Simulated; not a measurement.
Ga2Se3 (alpha (ferroelectric) quintuple layer), computed twice by G0W0.

The cell holds 5 atoms: 3 Se and 2 Ga. Its edges and angles: a = 3.842 Å, b = 3.842 Å, c = 35.900 Å, α = 90.0°, β = 90.0°, γ = 120.0°. Vacuum lies along c.

```xyz
5
Lattice="3.8424 0.0000 0.0000 -1.9212 3.3276 0.0000 0.0000 0.0000 35.9000" Properties=species:S:1:pos:R:3
Se    0.0000    0.0000   21.1245
Ga    0.0000    2.2184   19.9809
Se    0.0000    2.2184   17.6208
Ga    1.9212    1.1092   16.0189
Se    0.0000    0.0000   14.7755
```

The structure was relaxed with PBE. The runs that relaxed it are not among those shown.

The first (start PBE, 3×3×1 mesh, 253 empty bands, screening to 39 eV, PAW set soft_1 files; 4 threads of Arm Neoverse V1, shared host) gave, on its mesh: starting gap 1.08 eV, G0W0 gap 1.69 eV, mean of 1 + 4πα/V (set by the cell height) 4.22, 39 s.

Q: The second changes mesh from 3×3×1 to 6×6×1. What does it give?

It gave: starting gap 0.93 eV, G0W0 gap 1.93 eV, mean of 1 + 4πα/V (set by the cell height) 2.73, 2.5 min. The G0W0 gap moves by +0.24 eV, −0.15 eV from the start and +0.39 eV from the correction. Σc changes by −0.43 eV at the valence top and +0.47 eV at the conduction bottom, and Σx − Vxc between them by −0.52 eV.

Limits: not at the basis limit; coarse mesh for a sheet; no spin-orbit coupling.

[Paths, hosts, dates, memory and timing lines, banners, echoed tables and standing remarks are left out of the program output.]

[Logs are printed without paths, hosts, clocks, repeated set-up lines and the standing remarks that a program may print on its own settings, such as how far it seeks lower states.]

[Runs of the session that timed out or met a known fault of the program may be left out.]

[Cells called generated may have been cut or substituted from an entry of the Crystallography Open Database or the Materials Project.]

[Hosts, paths, dates, database ids (printed as entryN), source tags and the programs' standing remarks are cut or masked in the printed files.]
